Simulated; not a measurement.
## 1T-GeS2 monolayer in a perpendicular field

What dipole does a perpendicular field induce in the 1T-GeS2 monolayer, and does the gap follow? A positive field points along +c.

Main program and level: unnamed code; plane-wave DFT, PBE-D3(BJ), built-in PAW (set soft_1); PAW set soft_1.

### 1. The starting structure

The cell holds 3 atoms: 2 S and 1 Ge. Its edges and angles: a = 3.450 Å, b = 3.450 Å, c = 34.589 Å, α = 90.0°, β = 90.0°, γ = 120.0°. Vacuum lies along c.

### 2. Relaxing the slab

The starting cell is a guess, so the in-plane lattice and the atoms are relaxed first, with the slab cut off from its images along the normal.

input.yaml

```yaml
crystal:
  lattice:
    - [3.45, 0.0, 0.0]
    - [-1.725, 2.9877876431, 0.0]
    - [0.0, 0.0, 34.5888543835]
  atoms:
    - { symbol: S, position: [0.6666666667, 0.3333333333, 0.4741411733] }
    - { symbol: Ge, position: [0.0, 0.0, 0.5] }
    - { symbol: S, position: [0.3333333333, 0.6666666667, 0.5258588267] }
  periodic: [true, true, false]
kpoints:
  mp_grid: { grid: [12, 12, 1] }
hamiltonian:
  xc: pbe
  dispersion: d3bj
  pseudopotentials: { kind: paw, paw: { folder: soft_1 } }
scf:
  occupations: { method: fermi_dirac, width: 0.05 }
  convergence: { dr2_threshold: 1.0e-09 }
relax:
  f_tol: 0.004
  max_steps: 90
  cell: {}
output:
  write_potential: true
  write_density: true
  volumetric_format: npy
```

On the command line:

```console
$ dft run input.yaml --threads 2 --pin off --max-ram 3072MiB --backend cpu --events-out ev --progress --plain --runs-dir out
```

Numbers of over 12 decimals in the logs are rounded to 6 here.

Output:

```text
Warning: relax.cell: scf.convergence.dr2_threshold = 1e-9 eV is looser than the 2.15862920333e-10 eV advised for a relaxation that steers and ends on the stress (1e-10 eV for each atom of the cell: 3, times the square of relax.cell.stress_2d_tol = 0.05 N/m over 11.8 Å (the atoms' height at the walk's start and 5 Å past either face), 4.241e-2 GPa, over a crystal's default 0.05). What an SCF threshold leaves in a stress goes as its square root, and in the free energy as the threshold itself, and one threshold admits the most on a small cell: [figures from the program's tests cut] Set scf.convergence.dr2_threshold to 2.15862920333e-10 eV or tighter. [rest of the remark cut]
Engine: dft, x86_64-unknown-linux-gnu
Pseudopotentials: kind: paw
Pseudopotential: S, paw, valence charge 6, recommended cutoff 420 eV (normal), soft_1/S.paw
Pseudopotential: Ge, paw, valence charge 14, recommended cutoff 420 eV (normal), soft_1/Ge.paw
Functional definition: PBE
  parameter kappa = 0.804
  parameter beta = 0.066725
  exchange = pbe_x(kappa = kappa, mu = beta*pi^2/3)
  correlation = pbe_c(beta = beta)
Crystal: 3 atoms, lattice volume = 356.537 Å³
Basis set: ecut = 420 eV, 6907 PW (Γ), exchange–correlation on 48×48×480 points (8 copies of the dense FFT grid, shifted against one another)
Bands: 17, of which v1, the nominal top of the filled ones, is band 13 counted from 1 (12 counted from 0)
Symmetry: 12 space group operations
Space group: P-3m1 (ITA 164), of the structure as read, at distance tolerance 7.1e-5 Å
k-points: 19 of 144
Non-local potential: S, projectors of the file, l = 0: 2, l = 1: 2, l = 2: 1
Non-local potential: Ge, projectors of the file, l = 0: 2, l = 1: 2, l = 2: 3, l = 3: 1
PAW form: soft (Blöchl's): semilocal exchange-correlation on the pseudo side does not see the compensation charge
PAW one-centre angular grid: S, 110 points (default); XC on 64 Gauss nodes
PAW one-centre angular grid: Ge, 590 points (default); XC on 64 Gauss nodes
Initial density: superposition of atomic densities (neutral atoms: chi_scale 0, normalization atom)
Initial wavefunctions: pseudopotential atomic-orbital guess
Functional: x = pbe(κ = 0.804, μ = 0.219515), c = pbe(β = 0.066725)
SCF iter   1: F=—  HF=-6097.604795 eV  |F-HF|=—  |Δ(HF+E_count)|=         —  Δρ=2.27e-2  dr2=1.65e0  ethr=3.10e-3  ⟨swp⟩=15.9  Hψ=3714  notcnv=0
preconditioner: auto → Resta (q_TF=auto, 1.763 Å⁻¹)  ε∞=1.3  [insulator: Δε(μ)=1.642 eV  Ē_g=18.386 eV  σ=0.050 eV  W_gap=1.00  n_scr=18 (ndim 8)  ℏωp=10.0 eV  f_vac=0.824  D(μ)=0.00/eV (n_scr^D=0)  ε∞_Penn≈1.3  vacuum switching on, ρ_ref=2.5e-2 e/Å³]
SCF iter   2: F=—  HF=-6097.156424 eV  |F-HF|=—  |Δ(HF+E_count)|=   4.48e-1  Δρ=8.84e-3  dr2=1.18e-1  ethr=3.10e-3  ⟨swp⟩=4.2  Hψ=839  notcnv=0
SCF iter   3: F=—  HF=-6097.160112 eV  |F-HF|=—  |Δ(HF+E_count)|=   3.69e-3  Δρ=3.31e-3  dr2=1.71e-2  ethr=4.54e-4  ⟨swp⟩=3.5  Hψ=679  notcnv=0
SCF iter   4: F=—  HF=-6097.162933 eV  |F-HF|=—  |Δ(HF+E_count)|=   2.82e-3  Δρ=4.02e-4  dr2=3.00e-4  ethr=6.57e-5  ⟨swp⟩=3.3  Hψ=779  notcnv=0
SCF iter   5: F=—  HF=-6097.162757 eV  |F-HF|=—  |Δ(HF+E_count)|=   1.76e-4  Δρ=1.10e-4  dr2=4.40e-5  ethr=1.15e-6  ⟨swp⟩=3.4  Hψ=813  notcnv=0
SCF iter   6: F=—  HF=-6097.162748 eV  |F-HF|=—  |Δ(HF+E_count)|=   8.98e-6  Δρ=3.97e-5  dr2=4.19e-6  ethr=1.69e-7  ⟨swp⟩=3.2  Hψ=677  notcnv=0
SCF iter   7: F=—  HF=-6097.162749 eV  |F-HF|=—  |Δ(HF+E_count)|=   1.29e-6  Δρ=7.15e-6  dr2=1.37e-7  ethr=1.61e-8  ⟨swp⟩=3.1  Hψ=709  notcnv=0
SCF iter   8: F=—  HF=-6097.162730 eV  |F-HF|=—  |Δ(HF+E_count)|=   1.94e-5  Δρ=1.97e-6  dr2=7.84e-9  ethr=5.25e-10  ⟨swp⟩=3.6  Hψ=825  notcnv=0
SCF iter   9: F=-6097.162730 eV  HF=-6097.162730 eV  |F-HF|=6.38e-10  |Δ(HF+E_count)|=   6.24e-9  Δρ=5.16e-7  dr2=4.81e-10  ethr=3.85e-12  ⟨swp⟩=14.3  Hψ=2876  notcnv=0
SCF 1 converged in 9 iterations: F = -6097.162730 eV  dr2 = 4.81e-10
  greatest PAW one-centre occupation: 0.999 electrons in one spin orbital (limit 2), on the Ge atom at site 1 (counted from 0), in its partial waves of l = 2
relax step   1: F+E_penalty+E_count = -6097.16272995 eV  Δ(F+E_penalty+E_count) = +0.000e0 eV  max|allowed force component| = 6.282e0 eV/Å  Δτ_max = 0.0000 Å  P = +23.481 N/m  Ω = 356.537 Å³  fix = [c, alpha, beta]  reactions: c +0.000 N/m  (9 SCF iters, accepted)
Crystal: 3 atoms, lattice volume = 363.132 Å³
Basis set: ecut = 420 eV, 7093 PW (Γ), exchange–correlation on 48×48×480 points (8 copies of the dense FFT grid, shifted against one another)
Initial density: handed on by an earlier stage of this run
Initial wavefunctions: those handed on with the density
iter 1 solved again at ethr=7.87e-4 eV; its pass at ethr=3.10e-3 eV (dr2=2.05e-1 eV) is discarded
SCF iter   1: F=—  HF=-6099.337575 eV  |F-HF|=—  |Δ(HF+E_count)|=         —  Δρ=5.93e-3  dr2=1.95e-1  ethr=7.87e-4  ⟨swp⟩=2.0  Hψ=3147  notcnv=0
preconditioner: auto → Resta (q_TF=auto, 1.758 Å⁻¹)  ε∞=1.5  [insulator: Δε(μ)=1.239 eV  Ē_g=10.919 eV  σ=0.050 eV  W_gap=1.00  n_scr=18 (ndim 8)  ℏωp=7.8 eV  f_vac=0.819  D(μ)=0.00/eV (n_scr^D=0)  ε∞_Penn≈1.5  vacuum switching on, ρ_ref=8.6e-3 e/Å³]
SCF iter   2: F=—  HF=-6099.294892 eV  |F-HF|=—  |Δ(HF+E_count)|=   4.27e-2  Δρ=2.55e-3  dr2=1.41e-2  ethr=7.52e-4  ⟨swp⟩=4.1  Hψ=689  notcnv=0
SCF iter   3: F=—  HF=-6099.294414 eV  |F-HF|=—  |Δ(HF+E_count)|=   4.78e-4  Δρ=1.41e-3  dr2=2.79e-3  ethr=5.43e-5  ⟨swp⟩=3.1  Hψ=688  notcnv=0
SCF iter   4: F=—  HF=-6099.294893 eV  |F-HF|=—  |Δ(HF+E_count)|=   4.79e-4  Δρ=3.30e-4  dr2=2.47e-4  ethr=1.07e-5  ⟨swp⟩=2.3  Hψ=579  notcnv=0
SCF iter   5: F=—  HF=-6099.294697 eV  |F-HF|=—  |Δ(HF+E_count)|=   1.96e-4  Δρ=1.03e-4  dr2=3.16e-5  ethr=9.50e-7  ⟨swp⟩=3.1  Hψ=689  notcnv=0
SCF iter   6: F=—  HF=-6099.294629 eV  |F-HF|=—  |Δ(HF+E_count)|=   6.83e-5  Δρ=2.17e-5  dr2=9.87e-7  ethr=1.22e-7  ⟨swp⟩=3.0  Hψ=671  notcnv=0
SCF iter   7: F=—  HF=-6099.294610 eV  |F-HF|=—  |Δ(HF+E_count)|=   1.87e-5  Δρ=5.53e-6  dr2=1.13e-7  ethr=3.80e-9  ⟨swp⟩=3.1  Hψ=792  notcnv=0
SCF iter   8: F=—  HF=-6099.294610 eV  |F-HF|=—  |Δ(HF+E_count)|=   9.25e-8  Δρ=9.69e-7  dr2=3.77e-9  ethr=4.35e-10  ⟨swp⟩=3.2  Hψ=727  notcnv=0
SCF iter   9: F=-6099.294610 eV  HF=-6099.294610 eV  |F-HF|=2.50e-10  |Δ(HF+E_count)|=  6.09e-10  Δρ=1.74e-7  dr2=5.27e-11  ethr=3.85e-12  ⟨swp⟩=13.8  Hψ=2826  notcnv=0
SCF 2 converged in 9 iterations: F = -6099.294610 eV  dr2 = 5.27e-11
[...]
SCF iter   2: F=—  HF=-6100.263594 eV  |F-HF|=—  |Δ(HF+E_count)|=   1.74e-2  Δρ=2.46e-3  dr2=1.42e-2  ethr=3.65e-4  ⟨swp⟩=3.5  Hψ=613  notcnv=0
SCF iter   3: F=—  HF=-6100.262025 eV  |F-HF|=—  |Δ(HF+E_count)|=   1.57e-3  Δρ=1.17e-3  dr2=2.98e-3  ethr=5.47e-5  ⟨swp⟩=3.0  Hψ=623  notcnv=0
SCF iter   4: F=—  HF=-6100.261941 eV  |F-HF|=—  |Δ(HF+E_count)|=   8.44e-5  Δρ=1.64e-4  dr2=7.38e-5  ethr=1.15e-5  ⟨swp⟩=2.5  Hψ=499  notcnv=0
SCF iter   5: F=—  HF=-6100.261963 eV  |F-HF|=—  |Δ(HF+E_count)|=   2.29e-5  Δρ=4.51e-5  dr2=4.85e-6  ethr=2.84e-7  ⟨swp⟩=3.4  Hψ=660  notcnv=0
SCF iter   6: F=—  HF=-6100.261963 eV  |F-HF|=—  |Δ(HF+E_count)|=   6.57e-7  Δρ=8.15e-6  dr2=2.67e-7  ethr=1.86e-8  ⟨swp⟩=2.9  Hψ=654  notcnv=0
SCF iter   7: F=—  HF=-6100.261947 eV  |F-HF|=—  |Δ(HF+E_count)|=   1.60e-5  Δρ=3.41e-6  dr2=4.32e-8  ethr=1.03e-9  ⟨swp⟩=3.3  Hψ=739  notcnv=0
SCF iter   8: F=—  HF=-6100.261947 eV  |F-HF|=—  |Δ(HF+E_count)|=   1.61e-8  Δρ=8.09e-7  dr2=5.19e-9  ethr=1.66e-10  ⟨swp⟩=3.8  Hψ=757  notcnv=0
SCF iter   9: F=-6100.261947 eV  HF=-6100.261947 eV  |F-HF|=8.19e-11  |Δ(HF+E_count)|=  6.95e-10  Δρ=1.76e-7  dr2=2.55e-10  ethr=3.85e-12  ⟨swp⟩=12.6  Hψ=2566  notcnv=0
SCF 3 converged in 9 iterations: F = -6100.261947 eV  dr2 = 2.55e-10
relax step   3: F+E_penalty+E_count = -6100.26194683 eV  Δ(F+E_penalty+E_count) = -9.673e-1 eV  max|allowed force component| = 1.318e0 eV/Å  Δτ_max = 0.1946 Å  P = +0.604 N/m  Ω = 360.183 Å³  energy of the carried Pulay correction = -2.813e-4 eV  fix = [c, alpha, beta]  reactions: c +0.000 N/m  (9 SCF iters, accepted)
[...]
relax step   4: F+E_penalty+E_count = -6100.37880551 eV  Δ(F+E_penalty+E_count) = -1.169e-1 eV  max|allowed force component| = 5.335e-1 eV/Å  Δτ_max = 0.1636 Å  P = +0.898 N/m  Ω = 340.590 Å³  energy of the carried Pulay correction = +1.265e-3 eV  fix = [c, alpha, beta]  reactions: c +0.000 N/m  (10 SCF iters, accepted)
[...]
relax step   5: F+E_penalty+E_count = -6100.41079876 eV  Δ(F+E_penalty+E_count) = -3.199e-2 eV  max|allowed force component| = 6.732e-2 eV/Å  Δτ_max = 0.0545 Å  P = +0.123 N/m  Ω = 349.026 Å³  energy of the carried Pulay correction = +5.887e-4 eV  fix = [c, alpha, beta]  reactions: c +0.000 N/m  (8 SCF iters, accepted)
[...]
relax step   6: F+E_penalty+E_count = -6100.41111574 eV  Δ(F+E_penalty+E_count) = -3.170e-4 eV  max|allowed force component| = 4.654e-3 eV/Å  Δτ_max = 0.0050 Å  P = -0.022 N/m  Ω = 349.323 Å³  energy of the carried Pulay correction = +5.652e-4 eV  fix = [c, alpha, beta]  reactions: c -0.000 N/m  (6 SCF iters, accepted)
[...]
relax step   7: F+E_penalty+E_count = -6100.41112578 eV  Δ(F+E_penalty+E_count) = -1.004e-5 eV  max|allowed force component| = 1.318e-5 eV/Å  Δτ_max = 0.0002 Å  P = -0.001 N/m  Ω = 349.233 Å³  energy of the carried Pulay correction = +5.723e-4 eV  fix = [c, alpha, beta]  reactions: c -0.000 N/m  (4 SCF iters, accepted)
Initial wavefunctions: pseudopotential atomic-orbital guess (no wavefunctions were taken with the density)
iter 1 solved again at ethr=2.08e-6 eV; its pass at ethr=3.10e-3 eV (dr2=5.41e-4 eV) is discarded
SCF iter   1: F=—  HF=-6100.410910 eV  |F-HF|=—  |Δ(HF+E_count)|=         —  Δρ=7.48e-6  dr2=1.37e-7  ethr=2.08e-6  ⟨swp⟩=4.3  Hψ=4424  notcnv=0
eigensolver tolerance schedule: the retry pair's looser diagonalisation over-reported the residual by 3957.65 of it (diagonalisation noise at an unbounded share of the residual, at the tolerance the schedule requests for it); recorded, not acted on — ethr = c·dr2/N_el stays at c = 1.0e-1
preconditioner: auto → Resta (q_TF=auto, 1.770 Å⁻¹)  ε∞=1.6  [insulator: Δε(μ)=0.726 eV  Ē_g=10.272 eV  σ=0.050 eV  W_gap=1.00  n_scr=18 (ndim 8)  ℏωp=7.9 eV  f_vac=0.804  D(μ)=0.00/eV (n_scr^D=0)  ε∞_Penn≈1.6  vacuum switching on, ρ_ref=7.7e-3 e/Å³]
SCF iter   2: F=—  HF=-6100.410880 eV  |F-HF|=—  |Δ(HF+E_count)|=   3.08e-5  Δρ=4.63e-6  dr2=1.37e-7  ethr=5.26e-10  ⟨swp⟩=5.7  Hψ=1220  notcnv=0
SCF iter   3: F=—  HF=-6100.410879 eV  |F-HF|=—  |Δ(HF+E_count)|=   2.08e-8  Δρ=2.42e-6  dr2=6.73e-9  ethr=5.26e-10  ⟨swp⟩=2.4  Hψ=486  notcnv=0
SCF iter   4: F=—  HF=-6100.410880 eV  |F-HF|=—  |Δ(HF+E_count)|=   1.38e-8  Δρ=8.19e-7  dr2=3.66e-9  ethr=2.59e-11  ⟨swp⟩=3.4  Hψ=733  notcnv=0
SCF iter   5: F=-6100.410880 eV  HF=-6100.410880 eV  |F-HF|=3.81e-10  |Δ(HF+E_count)|=  2.95e-10  Δρ=3.14e-7  dr2=6.00e-10  ethr=3.85e-12  ⟨swp⟩=13.6  Hψ=3140  notcnv=0
SCF 8 converged in 5 iterations: F = -6100.410880 eV  dr2 = 6.00e-10
relax step   8: F+E_penalty+E_count = -6100.41087951 eV  Δ(F+E_penalty+E_count) = +2.463e-4 eV  max|allowed force component| = 2.168e-4 eV/Å  Δτ_max = 0.0000 Å  P = -0.026 N/m  Ω = 349.233 Å³  fix = [c, alpha, beta]  reactions: c -0.000 N/m  stress off target by 2.57e-2 N/m on what of the cell is left free  SCF on the basis re-selected at this cell (its energy is not comparable with the rows above)  (5 SCF iters)
basis re-selected at this cell: Δ(F+E_penalty+E_count) = +2.463e-4 eV, ΔP = -0.025 N/m vs the last step (what re-selecting the basis moved, of the pressure what is left beyond the Pulay correction that the steps carried, after the strain that the cell walked since its last selection, with what the two solves' SCF thresholds leave and, on support functions, any second-order correction that the steps lacked; it is no m [...]
SCF converged after 5 iterations
Free energy (F): -6100.410880 eV
Harris-Foulkes:  -6100.410880 eV  (|F-HF|=3.81e-10)
Internal energy: -6100.410832 eV  (E = F + TS)
E sigma→0 (E₀):  -6100.410856 eV
Entropy (-TS):   -0.000047 eV (-0.016 meV/atom)
Fermi energy:    -6.004650 eV
--- Per-component energies (eV) ---
  E_band       = -497.062348
  E_kinetic    = 303.466930
  E_local      = -47284.536270  (includes V_loc(G=0)·N_el)
  E_nonlocal   = 290.844238
  E_hartree    = 23370.336240
  E_xc         = -247.911762
  E_vxc        = -228.712071  (∫ρ·V_xc dr)
  E_paw        = -3235.090237  (= ΣΔE_a)
  E_vpaw       = -318.800235  (= ΣTr[D̂ρ^β])
  E_aug_tail   = 0.000017  (compensation charges beyond the density's cutoff)
  E_ewald      = 20703.182660
  E_disp       = -0.702648  (pairwise vdW)
  E_smearing   = -0.000047  (= −TS)
  E_closure    = 0.000000  (closes the sum)
  Σ components = -6100.410880   (vs F -6100.410880, Δ=0.00e0)
--- Forces (eV/Å), atoms counted from 1 ---
  atom   1  S      0.00000000    -0.00000000    -0.00021677
  atom   2  Ge     0.00000000     0.00000000     0.00000000
  atom   3  S     -0.00000000     0.00000000     0.00021677
  max |Σ_I F_I| component: 1.05e-30 eV/Å
--- 2D stress c σ (N/m, compression-positive) ---
       -0.025693      -0.000000      -0.000000
       -0.000000      -0.025693       0.000000
       -0.000000       0.000000      -0.000000
  P = ½ c Tr σ = -0.0257 N/m
--- Band table (eV; the first three rows and the last of 19) ---
  k-point 0: bands = [... 9 lower, -6.9269, -6.9269, -6.5748, -6.5748, -4.0349, -2.2960, -1.4752, -1.4752]
  k-point 1: bands = [... 9 lower, -7.6144, -7.2865, -6.9229, -6.4245, -3.6708, -1.9155, -1.4303, -1.2766]
  k-point 2: bands = [... 9 lower, -7.8484, -7.8180, -7.5083, -6.3962, -3.6771, -1.6368, -0.7985, -0.5823]
  k-point 18: bands = [... 9 lower, -10.8071, -10.4483, -7.4079, -7.4079, -4.2906, -0.3148, -0.3148, 0.8835]
  the weakly bound empty levels are not read free of the cell's end (no_gap_told)
--- Relaxed structure (7 steps of the walk, 7 accepted, 1 SCFs on fresh bases) ---
  F+E_penalty+E_count = -6100.41087951 eV   max|allowed force component| = 2.168e-4 eV/Å   (the final SCF, on the basis selected at the relaxed cell)
  cell:  # Å, volume = 349.2334 Å³
    - [3.414479, 0, 0]
    - [-1.707240, 2.957026, 0]
    - [0, 0, 34.5888543835]
  atoms:
    - { symbol: S, position: [0.666667, 0.333333, 0.459572] }
    - { symbol: Ge, position: [0, 0, 0.500000] }
    - { symbol: S, position: [0.333333, 0.666667, 0.540428] }
```

Wall time 38 s (2 threads of Intel Xeon Platinum 8259CL at 2.50GHz (Skylake/Cascade Lake), shared host); peak memory 0.64 GiB; 73 s of CPU time.

The steps of the relaxation:

```csv
step,energy less that of the first step (eV),largest force component (eV/Å),volume (Å³)
1,0.0000,6.2822,356.54
2,-2.1319,3.6929,363.13
3,-3.0992,1.3178,360.18
4,-3.2161,0.5335,340.59
5,-3.2481,0.0673,349.03
6,-3.2484,0.0047,349.32
7,-3.2484,0.0000,349.23
8*,-3.2482,0.0002,349.23
```

Relaxation steps marked * repeat the geometry before them on a plane-wave basis chosen anew for their cell, so energy and pressure can jump there.

The run keeps the 12 symmetry operations that it works with, so distortions that break them were not tested.

```csv
cell as run,before,after,change
a (Å),3.450,3.414,-1.0 %
b (Å),3.450,3.414,-1.0 %
```

The atoms that moved most (Å, along periodic axes as changes of fractional coordinates times the final cell, across vacuum about the mean position):

```csv
atom,dx,dy,dz,length
S1,0.000,0.000,-0.504,0.504
S3,0.000,0.000,0.504,0.504
```

The relaxed structure:

```xyz
3
Lattice="3.4145 0.0000 0.0000 -1.7072 2.9570 0.0000 0.0000 0.0000 34.5889" Properties=species:S:1:pos:R:3
S     1.7072    0.9857   15.8961
Ge    0.0000    0.0000   17.2944
S     0.0000    1.9714   18.6928
```

The lattice constant a goes from 3.450 to 3.414 Å.

[end of part 1 of 2]

[Logs are printed without paths, hosts, clocks, repeated set-up lines and the standing remarks that a program may print on its own settings, such as how far it seeks lower states.]

[Hosts, paths, dates, database ids (printed as entryN), source tags and the programs' standing remarks are cut or masked in the printed files.]

[Maps of the electrostatic potential energy from the program leave out the sawtooth potential of an applied field or a dipole correction, so their vacuum need not be flat; planar profiles and work functions include it.]
